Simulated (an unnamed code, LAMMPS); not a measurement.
# A ladder of settings on glassy 65SnO2-35SiO2 (mol %) (60 atoms), part 3 of 3

One fixed geometry of glassy 65SnO2-35SiO2 (mol %) (60 atoms) is solved on a ladder of settings. A setting counts as converged where the r.m.s. difference of forces stays under 1 % of the r.m.s. force.

unnamed code; Kohn-Sham DFT, PBE, PAW (set soft_2), plane waves.

The cell: 13 Sn, 7 Si and 40 O. The quench rate of 10 K/ps is orders of magnitude faster than experiment. The network of bonds at the start is that of the classical potential that made the cell. Only the Γ point is sampled in the main run, in a cell whose shortest periodic width is 9 Å.

So far. Step 9 (Cutoff 500 eV): Forces differ from the reference by 1.7 meV/Å r.m.s., 0.22 % of their size, well within a tolerance of 1 %; the energy by -4.5 meV/atom and the pressure by -0.023 GPa. Step 10 (Another setting: accuracy = "medium"): Forces differ from the reference by 0 meV/Å r.m.s., 0 % of their size. The change had no effect here: energy, forces and cycles are those of the reference.

**12. What the reference run shows**

The comparisons rest on this run, so its electronic structure is set out here.

Neighbours are counted within 2.58 Å (O-Sn), 2.16 Å (O-Si).

Length of the force by element and coordination:

```tsv
element	coordination	atoms	mean length of the force (eV/Å)	spread	least	most
O	all	40	1.28	0.466	0.358	2.46
O	2	20	1.52	0.405	0.770	2.46
O	3	20	1.05	0.402	0.358	1.75
Si	all	7	1.25	0.306	0.818	1.86
Sn	all	13	1.15	0.608	0.0646	2.53
Sn	5	7	1.03	0.558	0.0646	1.92
Sn	6	5	1.30	0.690	0.603	2.53
Sn	7	1	1.29	0	1.29	1.29
```

Intrinsic-atomic-orbital charges by element and coordination:

```tsv
element	coordination	atoms	mean charge (e)	spread	least	most
O	all	40	-0.875	0.0294	-0.940	-0.806
O	2	20	-0.898	0.0164	-0.940	-0.862
O	3	20	-0.852	0.0198	-0.885	-0.806
Si	all	7	1.72	0.0306	1.67	1.76
Sn	all	13	1.77	0.0267	1.72	1.84
Sn	5	7	1.78	0.0246	1.76	1.84
Sn	6	5	1.76	0.0163	1.73	1.78
Sn	7	1	1.72	0	1.72	1.72
```

States in the cell by windows of 1 eV, zero at the Fermi level; the larger projections on atomic orbitals stand beside the total:

```tsv
from (eV)	to (eV)	total	O p	Sn p	Sn s
-10	-9	3.3	2.1	0.0	0.3
-9	-8	10.2	6.3	0.2	2.2
-8	-7	15.1	9.6	0.4	3.3
-7	-6	13.7	9.5	1.1	1.4
-6	-5	20.9	15.7	2.6	0.4
-5	-4	28.9	23.1	3.0	0.3
-4	-3	32.8	27.9	2.1	0.2
-3	-2	42.0	38.4	1.0	0.2
-2	-1	47.2	45.0	0.6	0.1
-1	0	24.8	23.9	0.3	0.1
0	1	2.4	1.2	0.0	0.7
1	2	0.6	0.1	0.0	0.3
2	3	2.9	0.9	0.2	1.3
3	4	10.4	3.4	0.9	4.6
4	5	9.3	2.8	1.1	3.7
```

With fixed occupations the program's Fermi level is the highest filled level.

Between -23 and -10 eV lie 210 more states.

The levels nearest the highest filled one (over half full), pooled over k-points and spins:

```tsv
level less the highest filled one (eV)	occupation
-0.563	2
-0.490	2
-0.439	2
-0.351	2
-0.235	2
0	2
0.954	0
2.80	0
3.01	0
3.40	0
3.50	0
3.56	0
```

Electrostatic potential energy in the ab plane at fractional z = 0.864, with atoms of Sn and Si and O within 0.2 Å of it. With pseudopotentials it is smooth inside the atoms' cores, unlike the true potential.

Ten even steps from '_' (-35 eV) to '@' (14 eV), each cell a mean:
```
@@@@@@@@@@%%**++++==++##++____::%%%%%%@@@@@@@@@@@@@@
@@@@@@@@%%##++##@@@@++++##++==**##**####%%@@@@@@@@@@
@@@@@@@@@@##++%%@@@@##++##%%%%**++++==++##@@@@@@@@@@
@@@@@@@@%%##++**@@%%++**%%%%##++++%%##++**%%@@@@@@@@
@@@@@@++--++**++++++++##%%%%##++**@@%%++**%%@@@@@@@@
@@@@##..__..########%%####%%%%**++**++++##%%@@@@@@@@
%%%%**..__::%%@@%%%%%%##**%%%%%%******##%%@@@@@@@@@@
##==----==##@@@@@@@@@@%%%%@@@@@@%%%%**--==%%@@@@@@%%
==______==%%@@@@@@@@@@@@@@@@@@@@@@%%--____++@@@@@@##
::______--##%%@@%%%%%%%%@@@@@@@@@@@@==____**@@@@@@##
==______==++**%%%%%%%%%%@@@@@@@@@@@@%%++**%%@@@@@@%%
##++==++==____==%%%%%%%%@@@@@@@@@@@@@@@@@@@@@@@@@@%%
%%%%####==____--%%%%%%@@@@@@@@@@@@@@@@@@@@@@@@@@@@@@
@@@@%%%%##----**%%@@@@@@@@@@@@@@@@@@@@@@@@@@@@@@@@@@
@@@@%%%%%%####%%%%@@@@@@@@@@@@@@@@@@@@@@@@@@@@@@@@@@
@@%%%%**++++++##%%@@@@@@@@@@%%%%%%%%@@@@@@@@@@@@@@@@
@@%%##==**##++++##%%@@@@%%##**++++##%%@@@@@@@@@@@@@@
@@%%**++@@@@@@++**%%%%%%%%++++****++**%%@@@@@@@@@@@@
@@%%**++@@@@%%++**%%%%%%##++%%@@@@**++%%@@@@@@@@@@@@
**####++++**++++##%%%%%%##++%%@@@@**++%%@@@@@@@@@@##
__--####**++**##%%@@@@%%%%++++##**++**%%@@@@@@@@**..
__::%%%%%%%%%%%%%%@@@@@@%%##**++++**%%@@@@@@@@%%++__
--**@@@@@@@@%%%%%%%%@@@@%%++==**%%%%@@@@@@@@@@%%##==
@@@@@@@@@@%%%%######%%%%++____::%%@@@@@@@@@@@@%%%%%%
```
Columns run along a (9.2 Å; values clipped at the 3rd and 97th percentile), rows up along b (9.2 Å). Atoms in or near the plane, at fractional coordinates: Sn at (0.33, 0.89), Sn at (0.20, 0.24), Sn at (0.60, 0.20), Si at (0.08, 0.60), O at (0.54, 0.99), O at (0.23, 0.48), O at (0.16, 0.75), O at (0.75, 0.62), O at (0.00, 0.10).

Valence density in the ab plane at fractional z = 0.864, with atoms of Sn and Si and O within 0.2 Å of it. It is the smooth field of the valence electrons, not physical close to the nuclei.

Values in e/Å³, 13 rows by 16 columns, each cell a mean:
```
 0  0  0  0  2  4  1  1  4  2  0  0  0  0  0  0
 0  0  0  0  4 11  3  0  0  1  2  2  0  0  0  0
 0  1  3  2  1  1  1  1  0  1  4  3  0  0  0  0
 0  1  4  3  0  0  1  1  1  0  1  1  1  0  0  0
 0  0  1  0  0  0  0  0  0  0  0  3  5  1  0  0
 0  0  1  1  1  0  0  0  0  0  0  2  3  1  0  0
 0  0  1  5  3  0  0  0  0  0  0  0  0  0  0  0
 0  0  0  2  1  0  0  0  0  0  0  0  0  0  0  0
 0  0  1  1  0  0  0  0  0  0  0  0  0  0  0  0
 0  0  4  9  2  0  0  0  1  4  2  0  0  0  0  0
 1  1  2  4  1  0  0  0  2 10  5  1  0  0  0  1
 5  1  0  0  0  0  0  0  1  1  1  0  0  0  0  3
 1  0  0  0  0  0  0  1  3  2  0  0  0  0  0  1
```
Columns run along a (9.2 Å), rows up along b (9.2 Å). Atoms in or near the plane, at fractional coordinates: Sn at (0.33, 0.89), Sn at (0.20, 0.24), Sn at (0.60, 0.20), Si at (0.08, 0.60), O at (0.54, 0.99), O at (0.23, 0.48), O at (0.16, 0.75), O at (0.75, 0.62), O at (0.00, 0.10).

Mean intrinsic-atomic-orbital charges: O -0.87, Si +1.72, Sn +1.77 e. The largest share in the top eV of filled states is O p (98 % of the projected weight), and in the lowest eV of empty states Sn s (52 % of the projected weight).

**13. Distances and neighbours**

Bonds and neighbours are counted at the geometry of the runs.

Density 5.00 g/cm³, 13.18 Å³ an atom.

Pair distribution functions g(r), in bins of 0.2 Å:

```tsv
r (Å)	total	O-O	O-Sn	O-Si	Sn-Sn	Sn-Si	Si-Si
1.50	0.94	0.00	0.00	6.00	0.00	0.00	0.00
1.70	0.88	0.00	0.00	5.65	0.00	0.00	0.00
1.90	1.10	0.00	3.63	0.34	0.00	0.00	0.00
2.10	1.55	0.00	5.38	0.00	0.00	0.00	0.00
2.30	0.34	0.00	1.16	0.00	0.00	0.00	0.00
2.50	0.57	1.21	0.10	0.00	0.00	0.00	0.00
2.70	1.28	2.71	0.25	0.00	0.00	0.00	0.00
2.90	1.18	2.36	0.15	0.25	0.00	0.42	1.45
3.10	0.89	1.35	0.26	0.46	1.16	0.35	5.35
3.30	0.90	1.06	0.17	1.02	1.39	3.12	0.00
3.50	1.07	0.70	0.74	1.09	3.60	4.00	0.00
3.70	0.92	0.61	0.89	1.23	3.51	0.78	0.00
3.90	0.93	0.62	1.28	1.41	0.49	0.67	0.00
4.10	0.84	0.64	1.11	1.19	0.91	0.00	0.78
4.30	1.08	0.70	1.37	2.02	0.00	0.92	1.39
4.50	1.17	0.89	1.89	1.01	0.00	0.68	2.55
```

Bonds by pair of elements; cutoffs follow the first minimum of g(r), held within bounds set by covalent radii, and pairs that aren't listed don't count as bonded:

```tsv
pair A-B	cutoff (Å)	bonds	mean length (Å)	spread (Å)	shortest (Å)	B about A	A about B
O-Sn	2.58	72	2.07	0.121	1.89	1.8	5.54
O-Si	2.16	28	1.62	0.075	1.55	0.7	4
```

How many atoms have how many bonded neighbours:

```tsv
element	mean	2	3	4	5	6	7
O	2.5	20	20	0	0	0	0
Si	4	0	0	7	0	0	0
Sn	5.54	0	0	0	7	5	1
```

Bond angles, per cent of each kind in bins of 5°:

```tsv
angle (°)	O-Sn-O	Sn-O-Sn	O-Si-O	Si-O-Sn
60–65	0.6	0.0	0.0	0.0
65–70	1.2	0.0	0.0	0.0
70–75	3.0	0.0	0.0	0.0
75–80	12.0	0.0	0.0	0.0
80–85	8.4	0.0	0.0	0.0
85–90	12.7	4.4	0.0	0.0
90–95	14.5	2.2	0.0	3.3
95–100	8.4	8.9	4.8	0.0
100–105	4.2	13.3	16.7	3.3
105–110	4.2	4.4	35.7	0.0
110–115	4.2	4.4	23.8	10.0
115–120	1.8	11.1	14.3	6.7
120–125	2.4	15.6	4.8	10.0
125–130	1.2	11.1	0.0	3.3
130–135	4.8	6.7	0.0	10.0
135–140	1.2	4.4	0.0	6.7
140–145	0.6	6.7	0.0	13.3
145–150	1.8	2.2	0.0	16.7
150–155	1.8	4.4	0.0	10.0
155–160	1.8	0.0	0.0	3.3
160–165	3.0	0.0	0.0	3.3
165–170	3.0	0.0	0.0	0.0
170–175	2.4	0.0	0.0	0.0
175–180	0.6	0.0	0.0	0.0
```

Bond angles (no mean is given where the spread exceeds 20°):

```tsv
angle	count	mean (°)	spread (°)
O-Sn-O	166	-	-
Sn-O-Sn	45	119	17
O-Si-O	42	109	6
Si-O-Sn	30	134	16.9
Si-O-Si	5	130	17.4
```

Oxygen atoms by the number of network formers (Si, P, Ge, B, Al, As, Ga) bound to them:

```tsv
network formers bound to O	O atoms	per cent
0	16	40
1	21	52.5
2	2	5
3	1	2.5
```

Network units: each former by its oxygen neighbours and how many of them bridge to another former:

```tsv
former	O neighbours	bridging O	atoms
Si	4	0	2
Si	4	1	3
Si	4	2	2
```

Bond length by coordination (bonds to H left out):

```tsv
element	coordination	atoms	mean bond length (Å)
O	2	20	1.82
O	3	20	2.02
Sn	5	7	2.04
Sn	6	5	2.08
Sn	7	1	2.20
```

Counting bonds as in the table, 50 % of O atoms have 2 and as many 3, all Si atoms have 4 and 54 % of Sn atoms have 5 bonded neighbours. Counting bonds to Si alone, not to Sn, 5 % of the oxygens join two of these atoms and 52 % one; 2 % join three; 40 % join none. The commonest Si unit has 4 oxygens, 1 of them shared with other formers (3 of 7 atoms).

A closer look about Sn1, which has 7 bonded neighbours where the commonest count for Sn is 5: 16 atoms, nearest first, numbered in the order of the input, with positions taken from that point.

```tsv
atom	x	y	z	distance (Å)	bonds	intrinsic-atomic-orbital charge (e)	Fx	Fy	Fz (eV/Å)
Sn1	0.00	0.00	0.00	0.00	7	1.72	1.12	0.35	-0.52
O56	0.73	-1.80	-0.59	2.03	3	-0.86	-0.47	0.07	-0.06
O21	-1.27	1.59	-0.29	2.05	3	-0.82	-0.38	-0.13	0.19
O46	1.05	1.40	1.20	2.12	3	-0.86	-0.28	-0.46	1.07
O43	-1.97	-0.81	0.22	2.14	3	-0.84	0.43	0.63	-0.19
O54	0.54	-1.00	1.88	2.20	3	-0.86	-0.63	-0.24	-0.21
O59	-0.36	-0.17	-2.34	2.37	3	-0.89	0.57	-0.20	1.16
O58	1.96	0.39	-1.42	2.45	3	-0.88	-0.09	-1.61	0.68
Sn13	1.31	-1.32	-2.51	3.12	6	1.77	-0.73	0.99	-0.54
Sn5	0.92	-2.92	1.17	3.28	6	1.78	0.58	-0.06	0.14
Sn2	-3.17	0.66	-0.54	3.29	6	1.73	-0.39	-0.52	0.19
O26	0.80	2.69	-1.78	3.32	2	-0.94	-1.47	0.81	-0.11
Si15	2.20	1.93	-1.84	3.46	4	1.67	-0.77	0.31	0.69
Sn6	1.38	0.18	3.22	3.51	5	1.77	0.53	0.20	0.11
O27	-0.99	-3.32	0.94	3.59	2	-0.90	0.13	-1.20	-0.20
Sn7	-0.70	3.52	-0.36	3.61	5	1.76	1.72	-0.42	-0.73
```

The column of bonds counts only the pairs O-Sn within 2.58 Å, O-Si within 2.16 Å; other neighbours, such as metal atoms beside each other in a compound, aren't counted, and periodic images can show an atom twice.

**14. Outcome**

```
free energy per atom                             : -1757.8231 eV/atom
pressure                                         : 6.678 GPa
r.m.s. force component                           : 0.775 eV/Å
gap (highest filled to lowest empty level) : 0.9539 eV
wall time of the 8 DFT runs                      : 2.5 min
```

What this shows: Tightening the reference moves its forces by 0.22 % with a cutoff of 500 eV and 2.8 % with the k-mesh 2×2×2, so it isn't converged in k-sampling. Of the other numerical variants, support functions medium (0.27 %) and support functions low (0.28 %) stay within 1 % of the reference; cutoff 300 eV (6.9 %) lies over 1 %. Accuracy = "medium" had no effect here: forces stay within 0.002 meV/Å and the energy within 0.002 meV/atom. The change to own harder PAW set (930 eV) moves the forces by 3.7 meV/Å r.m.s. (0.48 %). At 60 atoms the fastest of the runs at a preset level, support functions low, takes roughly 14 times the time of plane waves (whose run also made extra analyses, so the like-for-like ratio is larger), in 12 SCF cycles against 10. Differences between support functions and plane waves include what basis error the plane-wave run still has.

Between filled and empty levels lie 0.954 eV (at Γ alone); a semilocal functional tends to put such gaps too low. In a disordered cell it changes from sample to sample, and tail or defect levels can set it. Counting bonds as in the table, 50 % of O atoms have 2 and as many 3, all Si atoms have 4 and 54 % of Sn atoms have 5 bonded neighbours.

What to keep in mind: The geometry was minimised with a classical potential after classical dynamics and isn't relaxed at this level: its force components are 0.78 eV/Å r.m.s. The stress is far from hydrostatic: its diagonal is 7.9, 7.2, 4.9 GPa, compression counted positive. The pressure of 6.7 GPa belongs to a cell and atoms that aren't relaxed at this level.

Measured cost of this study's runs, whether or not they are used above (Si7Sn13O40, 60 atoms), on shared hosts:

| program | run | level | k-mesh | cutoff | hardware | runs | wall time |
| --- | --- | --- | --- | --- | --- | --- | --- |
| unnamed code | SCF and DOS | PBE | 1×1×1 | 420 eV | 4 threads of AMD EPYC 9R45 (Zen 5) | 2 | 3.1 to 3.6 s each |
| unnamed code | SCF and DOS | PBE, low-accuracy support functions | 1×1×1 | 420 eV | 4 threads of AMD EPYC 9R45 (Zen 5) | 1 | 49 s |
| unnamed code | SCF and DOS | PBE | 2×2×2 | 420 eV | 4 threads of AMD EPYC 9R45 (Zen 5) | 1 | 21 s |
| unnamed code | SCF and DOS | PBE, medium-accuracy support functions | 1×1×1 | 464 eV | 4 threads of AMD EPYC 9R45 (Zen 5) | 1 | 54 s |
| unnamed code | SCF and DOS (altered settings) | PBE | 1×1×1 | 300 eV | 4 threads of AMD EPYC 9R45 (Zen 5) | 1 | 2.2 s |
| unnamed code | SCF and DOS | PBE | 1×1×1 | 930 eV | 4 threads of AMD EPYC 9R45 (Zen 5) | 1 | 13 s |
| unnamed code | SCF and DOS | PBE | 1×1×1 | 500 eV | 4 threads of AMD EPYC 9R45 (Zen 5) | 1 | 4 s |

[Logs are printed without paths, hosts, clocks, repeated set-up lines and the standing remarks that a program may print on its own settings, such as how far it seeks lower states.]

[Hosts, paths, dates, database ids (printed as entryN), source tags and the programs' standing remarks are cut or masked in the printed files.]
